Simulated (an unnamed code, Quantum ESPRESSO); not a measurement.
# bismuthene, 1 layer in an electric field, part 4 of 6

Wanted: polarisability and gap of bismuthene, 1 layer against a perpendicular field.

Quantum ESPRESSO 7.5; plane-wave DFT, PBE, GBRV ultrasoft pseudopotentials; geometry and cross-check by the unnamed code with PAW datasets.

So far. Step 4 (Potential by pp.x): The vacuum is flat to 0.2 meV/Å, so its level is well defined. Inside the slab the curve depends on the local part of the pseudopotentials; only the vacuum level has a meaning of its own. Step 5 (Band structure: no field): Along this path the valence top lies at Γ and the conduction bottom at Γ.

## (6) Self-consistent run: field 0.1 V/Å

eamp is the field in Hartree atomic units (1 a.u. = 51.42 V/Å). With dipfield on, it is the field in the vacuum beside an isolated sheet. The run starts from the density of the one before.

Input file f1.in:

```
&control
  prefix = 'f1'
  outdir = './out'
  pseudo_dir = './pseudo'
  calculation = 'scf'
  tprnfor = .true.
  tefield = .true.
  dipfield = .true.
/
&system
  ibrav = 0
  nat = 2
  ntyp = 1
  ecutwfc = 40
  ecutrho = 200
  occupations = 'smearing'
  smearing = 'fd'
  degauss = 0.004
  edir = 3
  emaxpos = 0.97
  eopreg = 0.04
  eamp = 0.00194469
/
&electrons
  conv_thr = 1e-09
  mixing_beta = 0.4
  electron_maxstep = 120
  mixing_mode = 'plain'
  startingpot = 'file'
/
ATOMIC_SPECIES
  Bi  208.9804  bi_pbe_v1.uspp.F.UPF
CELL_PARAMETERS angstrom
  4.34877137279949 -0.00000000000000 0.00000000000000
  -2.17438568639975 3.76614648409489 -0.00000000000000
  0.00000000000000 0.00000000000000 18.74000000000000
ATOMIC_POSITIONS crystal
  Bi  0.666666666667 0.333333333333 0.454114182466
  Bi  0.333333333333 0.666666666667 0.545885817534
K_POINTS automatic
  6 6 1 0 0 0
```

Run with:

```bash
cp -r out/f0.save out/f1.save
OMP_NUM_THREADS=1 mpirun -n 4 pw.x -nk 2 -in f1.in > f1.out
```

The program printed:

```text
[banner, memory and clock lines left out]
Program PWSCF v.7.5 starts
[...]
number of electrons       =        30.00
     number of Kohn-Sham states=           19
     kinetic-energy cutoff     =      40.0000  Ry
     charge density cutoff     =     200.0000  Ry
[...]
number of k points=    20  Fermi-Dirac smearing, width (Ry)=  0.0040
[...]
Dense  grid:    98949 G-vectors     FFT dimensions: (  40,  40, 160)
[...]
The initial density is read from file :
[...]
negative rho (up, down):  8.801E-02 0.000E+00
[...]
Starting wfcs are   18 randomized atomic wfcs +    1 random wfcs
[...]
negative rho (up, down):  8.805E-02 0.000E+00
[...]
estimated scf accuracy    <       0.01150871 Ry
[...]
negative rho (up, down):  8.805E-02 0.000E+00
[...]
estimated scf accuracy    <       0.09694504 Ry
[...]
negative rho (up, down):  8.805E-02 0.000E+00
[...]
estimated scf accuracy    <       0.00002685 Ry
[...]
negative rho (up, down):  8.804E-02 0.000E+00
[...]
estimated scf accuracy    <       0.00000794 Ry
[...]
negative rho (up, down):  8.803E-02 0.000E+00
[...]
estimated scf accuracy    <       0.00000044 Ry
[...]
negative rho (up, down):  8.802E-02 0.000E+00
[...]
estimated scf accuracy    <       0.00000007 Ry
[...]
negative rho (up, down):  8.801E-02 0.000E+00
[...]
estimated scf accuracy    <       0.00000001 Ry
[...]
negative rho (up, down):  8.801E-02 0.000E+00
[...]
estimated scf accuracy    <          2.9E-09 Ry
[...]
negative rho (up, down):  8.801E-02 0.000E+00
[...]
Computed dipole along edir(3) :
        Dipole                0.0814 Ry au,          0.2069 Debye
        Dipole field          0.0005 Ry au,
        E field amplitude [Ha a.u.]:  1.9447E-03
        Potential amp.        0.0986 Ry
        Total length         33.9969 bohr
[...]
the Fermi energy is    -0.7113 ev
!    total energy              =    -370.52749675 Ry
     estimated scf accuracy    <          6.2E-10 Ry
     smearing contrib. (-TS)   =      -0.00002311 Ry
     internal energy E=F+TS    =    -370.52747364 Ry
[...]
one-electron contribution =    -873.81038811 Ry
     hartree contribution      =     443.52528363 Ry
     xc contribution           =    -129.18152082 Ry
     ewald contribution        =     188.93942804 Ry
     electric field correction =      -0.00027638 Ry
     convergence has been achieved in   9 iterations
     negative rho (up, down):  8.801E-02 0.000E+00
[...]
Total force =     0.000516     Total SCF correction =     0.000194
[...]
```

This step gave:

* free energy: -5041.2834 eV
* energy at zero smearing: -5041.2833 eV
* Fermi energy: -0.7113 eV
* dipole along the normal: 0.04308 e·Å
* valence top, on the run's zero: -1.008 eV
* conduction bottom, on the run's zero: -0.4523 eV

The dipole goes from 0.0000 to 0.0431 e Å, 0.4305 e Å per V/Å.

## (7) Potential by pp.x

Input file f1.pot.in:

```
&inputpp
  prefix = 'f1'
  outdir = './out'
  filplot = 'f1.pot.dat'
  plot_num = 11
/
```

Run with:

```bash
OMP_NUM_THREADS=1 mpirun -n 4 pp.x -in f1.pot.in > f1.pot.out
```

Numbers from this step:

- slope of the potential above: 0.1001 eV/Å
- upper vacuum line continued to the top atoms, over the valence top: 4.040 eV
- slope of the potential below: 0.09980 eV/Å
- lower vacuum line continued to the bottom atoms, over the valence top: 4.343 eV

The slope in the vacuum is 0.100 eV/Å for an applied 0.10 V/Å, as it should be.

## (8) SCF with pw.x: field 0.2 V/Å

f2.in, as its differences from the input of step 6:

```diff
@@ -1,3 +1,3 @@
 &control
-  prefix = 'f1'
+  prefix = 'f2'
   outdir = './out'
@@ -21,3 +21,3 @@
   eopreg = 0.04
-  eamp = 0.00194469
+  eamp = 0.00388938
 /
```

Run with:

```bash
cp -r out/f0.save out/f2.save
OMP_NUM_THREADS=1 mpirun -n 4 pw.x -nk 2 -in f2.in > f2.out
```

The program printed:

```text
[banner, memory and clock lines left out]
Program PWSCF v.7.5 starts
[...]
number of electrons       =        30.00
     number of Kohn-Sham states=           19
     kinetic-energy cutoff     =      40.0000  Ry
     charge density cutoff     =     200.0000  Ry
[...]
number of k points=    20  Fermi-Dirac smearing, width (Ry)=  0.0040
[...]
Dense  grid:    98949 G-vectors     FFT dimensions: (  40,  40, 160)
[...]
The initial density is read from file :
[...]
negative rho (up, down):  8.801E-02 0.000E+00
[...]
Starting wfcs are   18 randomized atomic wfcs +    1 random wfcs
[...]
negative rho (up, down):  8.800E-02 0.000E+00
[...]
estimated scf accuracy    <       0.04600189 Ry
[...]
negative rho (up, down):  8.799E-02 0.000E+00
[...]
estimated scf accuracy    <       0.37808092 Ry
[...]
negative rho (up, down):  8.800E-02 0.000E+00
[...]
estimated scf accuracy    <       0.00014840 Ry
[...]
negative rho (up, down):  8.801E-02 0.000E+00
[...]
estimated scf accuracy    <       0.00002329 Ry
[...]
negative rho (up, down):  8.801E-02 0.000E+00
[...]
estimated scf accuracy    <       0.00000125 Ry
[...]
negative rho (up, down):  8.800E-02 0.000E+00
[...]
estimated scf accuracy    <       0.00000018 Ry
[...]
negative rho (up, down):  8.800E-02 0.000E+00
[...]
estimated scf accuracy    <       0.00000001 Ry
[...]
negative rho (up, down):  8.800E-02 0.000E+00
[...]
estimated scf accuracy    <          8.3E-09 Ry
[...]
negative rho (up, down):  8.800E-02 0.000E+00
[...]
Computed dipole along edir(3) :
        Dipole                0.1630 Ry au,          0.4143 Debye
        Dipole field          0.0010 Ry au,
        E field amplitude [Ha a.u.]:  3.8894E-03
        Potential amp.        0.1972 Ry
        Total length         33.9969 bohr
[...]
the Fermi energy is    -0.7005 ev
!    total energy              =    -370.52797244 Ry
     estimated scf accuracy    <          8.0E-10 Ry
     smearing contrib. (-TS)   =      -0.00002313 Ry
     internal energy E=F+TS    =    -370.52794932 Ry
[...]
one-electron contribution =    -873.80313978 Ry
     hartree contribution      =     443.51821706 Ry
     xc contribution           =    -129.18134782 Ry
     ewald contribution        =     188.93942804 Ry
     electric field correction =      -0.00110682 Ry
     convergence has been achieved in   9 iterations
     negative rho (up, down):  8.800E-02 0.000E+00
[...]
Total force =     0.000544     Total SCF correction =     0.000186
[...]
```

Numbers from this step:

```
free energy                          : -5041.2899 eV
energy at zero smearing              : -5041.2897 eV
Fermi energy                         : -0.7005 eV
dipole along the normal              : 0.08625 e·Å
valence top, on the run's zero       : -0.9975 eV
conduction bottom, on the run's zero : -0.4414 eV
gap by band count                    : 0.5560 eV
```

The dipole goes from 0.0000 to 0.0863 e Å, 0.4312 e Å per V/Å.

## (9) Potential by pp.x

Input file f2.pot.in:

```
&inputpp
  prefix = 'f2'
  outdir = './out'
  filplot = 'f2.pot.dat'
  plot_num = 11
/
```

Run with:

```bash
OMP_NUM_THREADS=1 mpirun -n 4 pp.x -in f2.pot.in > f2.pot.out
```

This step gave:

- slope of the potential above: 0.2001 eV/Å
- upper vacuum line continued to the top atoms, over the valence top: 3.892 eV
- slope of the potential below: 0.1997 eV/Å
- lower vacuum line continued to the bottom atoms, over the valence top: 4.500 eV

The slope in the vacuum is 0.200 eV/Å for an applied 0.20 V/Å, as it should be.

## (10) Band structure: field 0.2 V/Å

Input file f2.bands.in:

```
&control
  prefix = 'f2.bands'
  outdir = './out'
  pseudo_dir = './pseudo'
  calculation = 'bands'
  tefield = .true.
  dipfield = .true.
/
&system
  ibrav = 0
  nat = 2
  ntyp = 1
  ecutwfc = 40
  ecutrho = 200
  occupations = 'smearing'
  smearing = 'fd'
  degauss = 0.004
  edir = 3
  emaxpos = 0.97
  eopreg = 0.04
  eamp = 0.00388938
  nbnd = 21
/
&electrons
  conv_thr = 1e-07
  mixing_beta = 0.4
  electron_maxstep = 120
  mixing_mode = 'local-TF'
/
ATOMIC_SPECIES
  Bi  208.9804  bi_pbe_v1.uspp.F.UPF
CELL_PARAMETERS angstrom
  4.34877137279949 -0.00000000000000 0.00000000000000
  -2.17438568639975 3.76614648409489 -0.00000000000000
  0.00000000000000 0.00000000000000 18.74000000000000
ATOMIC_POSITIONS crystal
  Bi  0.666666666667 0.333333333333 0.454114182466
  Bi  0.333333333333 0.666666666667 0.545885817534
K_POINTS crystal_b
4
  0.0000000000 0.0000000000 0.0000000000 14
  0.5000000000 0.0000000000 0.0000000000 14
  0.3333333333 0.3333333333 0.0000000000 14
  0.0000000000 0.0000000000 0.0000000000 1
```

Run with:

```bash
cp -r out/f2.save out/f2.bands.save
cp out/f2.xml out/f2.bands.xml
OMP_NUM_THREADS=1 mpirun -n 4 pw.x -nk 4 -in f2.bands.in > f2.bands.out
```

The program printed:

```text
[banner, memory and clock lines left out]
Program PWSCF v.7.5 starts
[citation notice left out]

[...]
bravais-lattice index     =            0
     lattice parameter (alat)  =       8.2180  a.u.
     unit-cell volume          =    2071.2378 (a.u.)^3
     number of atoms/cell      =            2
     number of atomic types    =            1
     number of electrons       =        30.00
     number of Kohn-Sham states=           21
     kinetic-energy cutoff     =      40.0000  Ry
     charge density cutoff     =     200.0000  Ry
     Exchange-correlation= SLA  PW   PBE  PBE
                           (   1   4   3   4   0   0   0)

[...]
PseudoPot. # 1 for Bi read from file:
     ./pseudo/bi_pbe_v1.uspp.F.UPF
     Pseudo is Ultrasoft + core correction, Zval = 15.0
     Generated by new atomic code, or converted to UPF format
     Using radial grid of  899 points,  6 beta functions with:
                l(1) =   0
                l(2) =   0
                l(3) =   1
                l(4) =   1
                l(5) =   2
                l(6) =   2
     Q(r) pseudized with  6 coefficients,  rinner =    1.000   1.000   1.000
                                                       1.000   1.000

     atomic species   valence    mass     pseudopotential
     Bi               15.00   208.98040     Bi( 1.00)

     No symmetry found

[...]
number of k points=    43  Fermi-Dirac smearing, width (Ry)=  0.0040
[...]
Dense  grid:    98949 G-vectors     FFT dimensions: (  40,  40, 160)

     Smooth grid:    70907 G-vectors     FFT dimensions: (  36,  36, 144)

     Check: negative core charge=   -0.000006

     The potential is recalculated from file :
     ./out/f2.bands.save/charge-density

     negative rho (up, down):  8.800E-02 0.000E+00

     Adding external electric field

     Computed dipole along edir(3) :
        Dipole                0.1630 Ry au,          0.4143 Debye
        Dipole field          0.0010 Ry au,

        E field amplitude [Ha a.u.]:  3.8894E-03
        Potential amp.        0.1972 Ry
        Total length         33.9969 bohr

     Starting wfcs are   18 randomized atomic wfcs +    3 random wfcs

     Band Structure Calculation
     Davidson diagonalization with overlap

     ethr =  3.33E-10,  avg # of iterations = 42.2

     End of band structure calculation

          k = 0.0000 0.0000 0.0000 (  8885 PWs)   bands (ev):

   -23.5739 -23.5739 -23.4483 -23.4483 -23.4254 -23.2740 -23.2740 -23.2579
   -23.1625 -23.1625 -13.2985  -9.3932  -1.7190  -0.9977  -0.9977  -0.4416
     1.5718   1.5718   2.1043   3.0409   3.3024

          k = 0.0357 0.0206 0.0000 (  8873 PWs)   bands (ev):

   -23.5737 -23.5728 -23.4482 -23.4476 -23.4250 -23.2744 -23.2740 -23.2581
   -23.1638 -23.1625 -13.2871  -9.3976  -1.7156  -1.2396  -1.0269  -0.2125
     1.4993   1.5980   2.1245   3.0570   3.3429

[...]
```

Numbers from this step:

| Quantity | Value |
| --- | --- |
| valence top, on the run's zero | -0.9977 eV |
| conduction bottom, on the run's zero | -0.4416 eV |
| gap by band count | 0.5561 eV |

Band numbers count within the set of bands kept for display. The electronic bands at the labelled points (eV, zero at the highest filled level of the SCF mesh; v1 is the highest filled band, c1 the lowest empty one):

| point | v3 | v2 | v1 | c1 | c2 | c3 | c4 |
| --- | --- | --- | --- | --- | --- | --- | --- |
| Γ | -0.72 | 0.00 | 0.00 | 0.56 | 2.57 | 2.57 | 3.10 |
| halfway | -2.37 | -0.85 | -0.82 | 0.99 | 2.79 | 3.15 | 3.78 |
| M | -3.02 | -1.62 | -1.41 | 1.40 | 2.24 | 3.23 | 4.84 |
| halfway | -3.00 | -1.99 | -1.64 | 1.92 | 2.45 | 2.86 | 5.23 |
| K | -3.13 | -1.94 | -1.93 | 1.44 | 3.05 | 3.07 | 6.01 |
| halfway | -2.38 | -1.73 | -0.75 | 1.78 | 2.30 | 3.12 | 4.00 |
| Γ | -0.72 | 0.00 | 0.00 | 0.56 | 2.57 | 2.57 | 3.10 |

The electronic bands as a text plot (rows in eV, shown from -3.1 to 4.3 only):

```
    4.1 |+++++++     ++                            +++     ++++++
    3.8 |          ++                                 ++
    3.5 |       +++                                     +++
    3.2 |+++++++ +++++++++++++++       ++++++++++++++++++  ++++++
    2.9 |    ++++  ++           ++++++++++++             ++++
    2.6 |++++   +++  +++++         ++       +++              ++++
    2.3 |  +++++          +++++++ +            +++++++++     +
    2.0 |                       ++++           +++++    +++++
    1.7 |                      +    +++     +++     +++++  ++
    1.4 |    ++++         +++++        +++++                 +
    1.0 |  ++    +++++++++
    0.7 | +                                                   ++
    0.4 |+                                                      +
    0.1 |**                                                     *
   -0.2 | ****                                               ***
   -0.5 |  ** ***                                       *****
   -0.8 |************                              ***** ********
   -1.1 |    *      ****                       ****     *  **
   -1.4 |     **        ********              *       **
   -1.7 |       *          ************** ****      **   **
   -2.0 |        **               **********       *  ***
   -2.4 |          *                        **********
   -2.7 |           ***                        **
   -3.0 |              ************************
         Γ                   M           K                      Γ
```

Upper empty bands that drop with the field can be states of the vacuum, held by the sawtooth; they depend on the cell's width.

Along this path the valence top lies at Γ and the conduction bottom at Γ.

## (11) SCF with pw.x: field 0.3 V/Å

f3.in, as its differences from the input of step 8:

```diff
@@ -1,3 +1,3 @@
 &control
-  prefix = 'f2'
+  prefix = 'f3'
   outdir = './out'
@@ -21,3 +21,3 @@
   eopreg = 0.04
-  eamp = 0.00388938
+  eamp = 0.00583407
 /
```

Run with:

```bash
cp -r out/f0.save out/f3.save
OMP_NUM_THREADS=1 mpirun -n 4 pw.x -nk 2 -in f3.in > f3.out
```

The program printed:

```text
[banner, memory and clock lines left out]
Program PWSCF v.7.5 starts
[...]
number of electrons       =        30.00
     number of Kohn-Sham states=           19
     kinetic-energy cutoff     =      40.0000  Ry
     charge density cutoff     =     200.0000  Ry
[...]
number of k points=    20  Fermi-Dirac smearing, width (Ry)=  0.0040
[...]
Dense  grid:    98949 G-vectors     FFT dimensions: (  40,  40, 160)
[...]
The initial density is read from file :
[...]
negative rho (up, down):  8.801E-02 0.000E+00
[...]
Starting wfcs are   18 randomized atomic wfcs +    1 random wfcs
[...]
negative rho (up, down):  8.792E-02 0.000E+00
[...]
estimated scf accuracy    <       0.10340833 Ry
[...]
negative rho (up, down):  8.789E-02 0.000E+00
[...]
estimated scf accuracy    <       0.81737919 Ry
[...]
negative rho (up, down):  8.792E-02 0.000E+00
[...]
estimated scf accuracy    <       0.00056744 Ry
[...]
negative rho (up, down):  8.796E-02 0.000E+00
[...]
estimated scf accuracy    <       0.00004462 Ry
[...]
negative rho (up, down):  8.798E-02 0.000E+00
[...]
estimated scf accuracy    <       0.00000792 Ry
[...]
negative rho (up, down):  8.798E-02 0.000E+00
[...]
estimated scf accuracy    <       0.00000150 Ry
[...]
negative rho (up, down):  8.798E-02 0.000E+00
[...]
estimated scf accuracy    <       0.00000006 Ry
[...]
negative rho (up, down):  8.798E-02 0.000E+00
[...]
estimated scf accuracy    <          5.9E-09 Ry
[...]
negative rho (up, down):  8.797E-02 0.000E+00
[...]
estimated scf accuracy    <          1.9E-09 Ry
[...]
negative rho (up, down):  8.797E-02 0.000E+00
[...]
Computed dipole along edir(3) :
        Dipole                0.2450 Ry au,          0.6228 Debye
        Dipole field          0.0015 Ry au,
        E field amplitude [Ha a.u.]:  5.8341E-03
        Potential amp.        0.2956 Ry
        Total length         33.9969 bohr
[...]
the Fermi energy is    -0.6920 ev
!    total energy              =    -370.52876597 Ry
     estimated scf accuracy    <          2.9E-10 Ry
     smearing contrib. (-TS)   =      -0.00002315 Ry
     internal energy E=F+TS    =    -370.52874282 Ry
[...]
one-electron contribution =    -873.79133087 Ry
     hartree contribution      =     443.50672985 Ry
     xc contribution           =    -129.18107504 Ry
     ewald contribution        =     188.93942804 Ry
     electric field correction =      -0.00249482 Ry
     convergence has been achieved in  10 iterations
     negative rho (up, down):  8.797E-02 0.000E+00
[...]
Total force =     0.000694     Total SCF correction =     0.000144
[...]
```

This step gave:

| Quantity | Value |
| --- | --- |
| free energy | -5041.3007 eV |
| energy at zero smearing | -5041.3005 eV |
| Fermi energy | -0.692 eV |
| dipole along the normal | 0.1297 e·Å |
| valence top, on the run's zero | -0.9889 eV |
| conduction bottom, on the run's zero | -0.4330 eV |
| gap by band count | 0.5559 eV |

The dipole goes from 0.0000 to 0.1297 e Å, 0.4321 e Å per V/Å.

## (12) Electrostatic potential

Input file f3.pot.in:

```
&inputpp
  prefix = 'f3'
  outdir = './out'
  filplot = 'f3.pot.dat'
  plot_num = 11
/
```

Run with:

```bash
OMP_NUM_THREADS=1 mpirun -n 4 pp.x -in f3.pot.in > f3.pot.out
```

Numbers from this step:

```
slope of the potential above                                          : 0.3001 eV/Å
upper vacuum line continued to the top atoms, over the valence top    : 3.746 eV
slope of the potential below                                          : 0.2996 eV/Å
lower vacuum line continued to the bottom atoms, over the valence top : 4.661 eV
```

The slope in the vacuum is 0.300 eV/Å for an applied 0.30 V/Å, as it should be.

Each curve counts from the valence top of its own run.

The runs together. The potential energy by z:

| z (Å) | potential at 0 V/Å (eV) | potential at 0.1 V/Å (eV) | potential at 0.2 V/Å (eV) | potential at 0.3 V/Å (eV) |
| --- | --- | --- | --- | --- |
| 0 | 4.19 | 3.84 | 3.50 | 3.16 |
| 1 | 4.19 | 3.59 | 3.00 | 2.41 |
| 2 | 4.19 | 3.69 | 3.20 | 2.71 |
| 3 | 4.19 | 3.79 | 3.40 | 3.01 |
| 4 | 4.19 | 3.89 | 3.60 | 3.31 |
| 5 | 4.18 | 3.99 | 3.79 | 3.60 |
| 6 | 4.12 | 4.02 | 3.91 | 3.82 |
| 7 | 3.36 | 3.33 | 3.30 | 3.28 |
| 8 | -5.71 | -5.71 | -5.71 | -5.71 |
| 9 | -7.35 | -7.35 | -7.34 | -7.34 |
| 10 | -10.4 | -10.4 | -10.4 | -10.4 |
| 11 | -1.37 | -1.36 | -1.36 | -1.36 |
| 12 | 3.75 | 3.80 | 3.85 | 3.90 |
| 13 | 4.15 | 4.28 | 4.42 | 4.55 |
| 14 | 4.19 | 4.41 | 4.64 | 4.88 |
| 15 | 4.19 | 4.52 | 4.85 | 5.18 |
| 16 | 4.19 | 4.62 | 5.05 | 5.48 |
| 17 | 4.19 | 4.72 | 5.25 | 5.78 |
| 18 | 4.19 | 4.82 | 5.45 | 6.08 |

(Part 4 of 6 ends here.)

[Logs are printed without paths, hosts, clocks, repeated set-up lines and the standing remarks that a program may print on its own settings, such as how far it seeks lower states.]

[Hosts, paths, dates, database ids (printed as entryN), source tags and the programs' standing remarks are cut or masked in the printed files.]

[Maps of the electrostatic potential energy from the unnamed code leave out the sawtooth potential of an applied field or a dipole correction, so their vacuum need not be flat; planar profiles and work functions include it.]
